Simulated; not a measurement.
# What other settings do to the phonons of Be2Si (model cell, started as cuprite), part 2 of 2

Wanted: the effect of changed and faulty phonon settings on Be2Si (model cell, started as cuprite).

DFT PBEsol, scalar-relativistic, plane waves, PAW.

So far, highest frequency on the path or at a solved wavevector (cm⁻¹): step 3 (the dispersion) 797.

The structure was built from a prototype and need not be the compound's stable phase.

## 4. Test: one atom moved

The change under test: one atom moved. Away from rest the second derivatives are not those of a minimum. Against the base run the input also has no typed dielectric and Born tensors, no q mesh and a cap on SCF iterations.

File input.yaml:

```yaml
crystal:
  lattice:
    - [4.9245737558, 0.0, 0.0]
    - [0.0, 4.9245737558, 0.0]
    - [0.0, 0.0, 4.9245737558]
  atoms:
    - { symbol: Si, position: [0.0162450608, 0.0, 0.0] }
    - { symbol: Si, position: [0.5, 0.5, 0.5] }
    - { symbol: Be, position: [0.25, 0.25, 0.25] }
    - { symbol: Be, position: [0.75, 0.75, 0.25] }
    - { symbol: Be, position: [0.75, 0.25, 0.75] }
    - { symbol: Be, position: [0.25, 0.75, 0.75] }
kpoints:
  mp_grid: { grid: [6, 6, 6] }
hamiltonian:
  xc: pbesol
scf:
  occupations: { method: fixed }
  max_iter: 90
output:
  eigenvalues: true
phonons:
  method: dfpt
```

Command:

```sh
dft run input.yaml --threads 8 --pin off --max-ram 14336MiB --backend cpu --events-out ev --progress --plain --runs-dir out
```

Numbers of over 12 decimals in the logs are rounded to 6 here.

The log of the run:

```text
[...]
Crystal: 6 atoms, lattice volume = 119.428 Å³
Basis set: ecut = 420 eV, 2325 PW (Γ), exchange–correlation on 72×72×72 points (8 copies of the dense FFT grid, shifted against one another)
Bands: 14, of which v1, the nominal top of the filled ones, is band 8 counted from 1 (7 counted from 0)
Symmetry: 4 space group operations
k-points: 112 of 216 (irreducible under 1 space group operation, time reversal used)
[...]
SCF iter   1: F=—  HF=-1598.206239 eV  |F-HF|=—  |Δ(HF+E_count)|=         —  Δρ=3.53e-3  dr2=2.90e-2  ethr=1.77e-3  ⟨swp⟩=5.0  Hψ=8960  notcnv=0  defer=345
[...]
SCF iter   7: F=-1598.198229 eV  HF=-1598.198229 eV  |F-HF|=3.77e-11  |Δ(HF+E_count)|=   2.70e-9  Δρ=2.27e-7  dr2=9.95e-11  ethr=1.00e-12  ⟨swp⟩=13.2  Hψ=12108  notcnv=0
SCF 1 converged in 7 iterations: F = -1598.198229 eV  dr2 = 9.95e-11
[...]
SCF converged after 7 iterations
Free energy (F): -1598.198229 eV
[...]
Internal energy: -1598.198229 eV  (E = F + TS)
E sigma→0 (E₀):  -1598.198229 eV
Fermi energy:    1.782009 eV
[...]
--- Band table (eV; the first three rows and the last of 112) ---
  k-point 0: bands = [... 4 lower, 0.2225, 1.6635, 1.6915, 1.7820, 2.0397, 2.0716, 5.2138, 6.6345, ... 2 higher]
  k-point 1: bands = [... 4 lower, 0.2863, 1.2229, 1.6271, 1.6461, 2.2133, 2.9224, 5.7744, 5.8040, ... 2 higher]
  k-point 2: bands = [... 4 lower, 0.5363, 0.5470, 1.3905, 1.3950, 2.6830, 4.4751, 4.5405, 5.8653, ... 2 higher]
  k-point 111: bands = [... 4 lower, -0.5209, -0.4086, -0.3862, -0.3538, 4.8664, 5.0050, 5.1316, 7.5312, ... 2 higher]
[...]
k mesh reduced under 1 symmetry operation, with k and −k counted as one. Each operation leaves every solved perturbation unchanged. A smaller set is not used because it would not reduce the number of displacements times k-points to solve
  ASR residual: 4.486e-5 → 0.000e0 eV/Å²; symmetrization residual: 1.857e-7 eV/Å²
  ASR residual per site (eV/Å²): 4.49e-5 4.46e-5 3.85e-5 2.89e-5 2.89e-5 3.85e-5
[...]
non-analytic LO–TO correction: not included (Born effective charges unavailable; polar crystals: no LO–TO splitting at Γ)
```

The job ended after 14 s (8 threads of Arm Neoverse V2, shared host; peak memory 1.1 GiB; 99 s of CPU time).

The run finished. A setting was moved off its sound value on purpose, so it serves as a test and not as the result.

The fault put into the input: an atom off its rest position.

## 5. Test: shifted k mesh

The change under test: shifted k mesh. A shifted mesh samples other points and can lower the symmetry. Against the base run the input also has its own field response in place of the typed tensors.

File input.yaml:

```yaml
crystal:
  lattice:
    - [4.9245737558, 0.0, 0.0]
    - [0.0, 4.9245737558, 0.0]
    - [0.0, 0.0, 4.9245737558]
  atoms:
    - { symbol: Si, position: [0.0, 0.0, 0.0] }
    - { symbol: Si, position: [0.5, 0.5, 0.5] }
    - { symbol: Be, position: [0.25, 0.25, 0.25] }
    - { symbol: Be, position: [0.75, 0.75, 0.25] }
    - { symbol: Be, position: [0.75, 0.25, 0.75] }
    - { symbol: Be, position: [0.25, 0.75, 0.75] }
kpoints:
  mp_grid: { grid: [6, 6, 6], shift: [0.5, 0.5, 0.5] }
hamiltonian:
  xc: pbesol
scf:
  occupations: { method: fixed }
output:
  eigenvalues: true
phonons:
  method: dfpt
  dielectric: true
  rigid_motions: translations
  qmesh: [2, 2, 2]
  temperatures: { t_max: 1000, t_step: 50 }
  qpath:
    path:
      - [[0.0, 0.0, 0.0], [0.0, 0.5, 0.0], [0.5, 0.5, 0.0], [0.0, 0.0, 0.0], [0.5, 0.5, 0.5], [0.0, 0.5, 0.0]]
      - [[0.5, 0.5, 0.5], [0.5, 0.5, 0.0]]
    npoints: 10
```

The log of the run:

```text
[...]
Crystal: 6 atoms, lattice volume = 119.428 Å³
Basis set: ecut = 420 eV, 2325 PW (Γ), exchange–correlation on 72×72×72 points (8 copies of the dense FFT grid, shifted against one another)
Bands: 14, of which v1, the nominal top of the filled ones, is band 8 counted from 1 (7 counted from 0)
Symmetry: 48 space group operations
k-points: 63 of 216 (irreducible under 2 space group operations, time reversal used)
[...]
SCF iter   1: F=—  HF=-1598.241413 eV  |F-HF|=—  |Δ(HF+E_count)|=         —  Δρ=3.53e-3  dr2=2.92e-2  ethr=1.77e-3  ⟨swp⟩=4.8  Hψ=5064  notcnv=0  defer=168
[...]
SCF iter   7: F=-1598.233286 eV  HF=-1598.233286 eV  |F-HF|=1.82e-12  |Δ(HF+E_count)|=  8.34e-11  Δρ=6.26e-8  dr2=7.69e-12  ethr=1.00e-12  ⟨swp⟩=12.0  Hψ=6647  notcnv=0
SCF 1 converged in 7 iterations: F = -1598.233286 eV  dr2 = 7.69e-12
[...]
Bands: 9, of which v1, the nominal top of the filled ones, is band 8 counted from 1 (7 counted from 0)
k-points: 20 of 512
[...]
Eigensolver: Dense (20 Hₖ)
SCF iter   1: F=—  HF=-1598.229906 eV  |F-HF|=—  |Δ(HF+E_count)|=         —  Δρ=3.55e-5  dr2=7.25e-7  ethr=1.00e-1
[...]
SCF iter   3: F=-1598.229907 eV  HF=-1598.229907 eV  |F-HF|=1.28e-9  |Δ(HF+E_count)|=   1.71e-7  Δρ=1.71e-6  dr2=2.33e-9  ethr=1.17e-9
SCF 1 converged in 3 iterations: F = -1598.229907 eV  dr2 = 2.33e-9
[...]
SCF converged after 7 iterations
Free energy (F): -1598.233286 eV
[...]
Internal energy: -1598.233286 eV  (E = F + TS)
E sigma→0 (E₀):  -1598.233286 eV
Fermi energy:    1.686856 eV
[...]
--- Band table (eV; the first three rows and the last of 63) ---
  k-point 0: bands = [... 4 lower, 0.3942, 1.2782, 1.6869, 1.6869, 2.4743, 2.4743, 5.6416, 5.9578, ... 2 higher]
  k-point 1: bands = [... 4 lower, 0.5085, 0.6713, 1.4711, 1.6199, 2.7648, 3.7593, 5.0158, 5.4983, ... 2 higher]
  k-point 2: bands = [... 4 lower, 0.4998, 0.9352, 1.0895, 1.4133, 3.3269, 4.1183, 5.0273, 5.5583, ... 2 higher]
  k-point 62: bands = [... 4 lower, 0.4998, 0.9352, 1.0895, 1.4133, 3.3269, 4.1183, 5.0273, 5.5583, ... 2 higher]
[...]
ASR residual: 3.721e-5 → 0.000e0 eV/Å²; symmetrization residual: 3.171e-7 eV/Å²
  ASR residual per site (eV/Å²): 3.72e-5 3.72e-5 5.64e-6 5.64e-6 5.64e-6 5.64e-6
[...]
ε∞ (high-frequency dielectric tensor):
       11.623603    -0.000000     0.000000
       -0.000000    11.623603     0.000000
        0.000000     0.000000    11.623603
[...]
Born effective charges Z* (e; rows j = field, columns β = displacement):
    site 0:
        -2.59159   -0.00000    0.00000
         0.00000   -2.59159   -0.00000
        -0.00000    0.00000   -2.59159
    site 1:
        -2.59159   -0.00000    0.00000
         0.00000   -2.59159   -0.00000
        -0.00000    0.00000   -2.59159
    site 2:
         1.29580    0.50531    0.50531
         0.50531    1.29580    0.50531
         0.50531    0.50531    1.29580
    site 3:
         1.29580    0.50531   -0.50531
         0.50531    1.29580   -0.50531
        -0.50531   -0.50531    1.29580
    site 4:
         1.29580   -0.50531    0.50531
        -0.50531    1.29580   -0.50531
         0.50531   -0.50531    1.29580
    site 5:
         1.29580   -0.50531   -0.50531
        -0.50531    1.29580    0.50531
        -0.50531    0.50531    1.29580
  Z* charge neutrality: 1.989e-3 e pre-enforcement
[...]
optical modes at Γ without the LO–TO term, one row a degenerate level:
      ω (cm⁻¹)  modes    IR ((D/Å)²/amu)
        -91.95      3            17.0051
        -82.39      3             0.0000
        288.93      2             0.0000
        320.84      3             0.0000
        733.44      1             0.0000
        769.46      3            83.3668
  optical modes at Γ + LO–TO along q̂ = [1.0000, 0.0000, 0.0000]:
      ω (cm⁻¹)  modes    IR ((D/Å)²/amu)
        -91.95      2            11.3367
        -82.39      3             0.0000
        -18.21      1             4.9273
        288.93      2             0.0000
        320.84      3             0.0000
        733.44      1             0.0000
        769.46      2            55.5778
        797.09      1            28.5300
  optical modes at Γ + LO–TO along q̂ = [0.0000, 1.0000, 0.0000]:
      ω (cm⁻¹)  modes    IR ((D/Å)²/amu)
        -91.95      2            11.3367
        -82.39      3             0.0000
        -18.21      1             4.9273
        288.93      2             0.0000
        320.84      3             0.0000
        733.44      1             0.0000
        769.46      2            55.5778
        797.09      1            28.5300
  optical modes at Γ + LO–TO along q̂ = [0.0000, 0.0000, 1.0000]:
      ω (cm⁻¹)  modes    IR ((D/Å)²/amu)
        -91.95      2            11.3367
        -82.39      3             0.0000
        -18.21      1             4.9273
        288.93      2             0.0000
        320.84      3             0.0000
        733.44      1             0.0000
        769.46      2            55.5778
        797.09      1            28.5300
--- Phonons (arbitrary-q DFPT): 4 irreducible q on the 2×2×2 mesh ---
[...]
interpolated dispersion: 63 rows × 18 modes
[...]
```

It took 17 s on 8 threads; peak memory 0.87 GiB.

This step gave:

```yaml
gap_on_the_k_mesh: 0.7875 eV
sum_rule_residual_before_enforcement: 3.72e-5 eV/Å²
miss_of_the_charge_sum_rule: 0.001989 e
estimated_error_of_the_dielectric_tensor: 0.05625
estimated_error_of_the_born_charges: 0.01820 e
lowest_frequency_on_the_path: -105.9 cm⁻¹
lowest_optical_zone_centre_mode: -91.95 cm⁻¹
lowest_mode_on_the_q_mesh_acoustic_modes_at_gamma_apart: -96.28 cm⁻¹
```

Frequencies (cm⁻¹) solved at each irreducible wavevector; negative means imaginary. Frequencies by wavevector, by row:

```
q in reciprocal lattice units  star  mode 1  mode 2  mode 3  mode 4  mode 16  mode 17  mode 18
                        0 0 0     1     -92     -92     -92   -82.4    769.5    769.5    769.5
                     0 0 -0.5     3     -80     -80   -51.3   -51.3    766.8    768.5    768.5
                  0 -0.5 -0.5     3   -85.4   -85.4   -62.8   -62.8    764.2    770.8    770.8
               -0.5 -0.5 -0.5     1   -96.3   -96.3   -96.3   -42.7    774.1    774.1    774.1
```

Without the LO-TO term. Patterns of degenerate modes are one choice out of their space. Modes at Γ, with each element's share of the kinetic energy (negative means imaginary):

```
mode  frequency (cm⁻¹)  symmetry  Si %  Be %
   1             -92.0       T1u    21    79
   2             -92.0       T1u    21    79
   3             -92.0       T1u    21    79
   4             -82.4       T2u     0   100
   5             -82.4       T2u     0   100
   6             -82.4       T2u     0   100
   7               0.0  acoustic    61    39
   8               0.0  acoustic    61    39
   9               0.0  acoustic    61    39
  10             288.9        Eu     0   100
  11             288.9        Eu     0   100
  12             320.8       T2g   100     0
  13             320.8       T2g   100     0
  14             320.8       T2g   100     0
  15             733.4       A2u     0   100
  16             769.5       T1u    18    82
  17             769.5       T1u    18    82
  18             769.5       T1u    18    82
```

With shifted k mesh the modes on the same q mesh, paired by rank, move by up to 5.7 cm⁻¹.

## 6. Results

```yaml
highest_optical_mode_at_the_zone_centre_no_lo_to_term_base: 769 cm⁻¹
lowest_optical_zone_centre_mode_base: -91.5 cm⁻¹
highest_optical_mode_at_the_zone_centre_no_lo_to_term_shifted_k_mesh: 769 cm⁻¹
lowest_optical_zone_centre_mode_shifted_k_mesh: -92.0 cm⁻¹
```

**Reading.** With one atom moved the lowest optical mode at Γ goes from -91.5 to -126.9 cm⁻¹ and the highest from 769.5 to 808.4 cm⁻¹, and the result is not to be trusted. With shifted k mesh the modes on the same q mesh, paired by rank, move by up to 5.7 cm⁻¹. The base run itself has imaginary modes: it ran to its end, but the structure is not a minimum. With the field response the log warns that the k mesh is coarse for the force constants too, so the frequencies may not be converged. The program warns that the interpolation holds no quadrupole term, so branches close to Γ can be off in this crystal. The starting cell was built on a prototype and not taken from a measurement, so the phase need not exist. These are harmonic frequencies at zero temperature: anharmonic shifts, linewidths and thermal expansion are left out.

[Logs are printed without paths, hosts, clocks, repeated set-up lines and the standing remarks that a program may print on its own settings, such as how far it seeks lower states.]

[Hosts, paths, dates, database ids (printed as entryN), source tags and the programs' standing remarks are cut or masked in the printed files.]
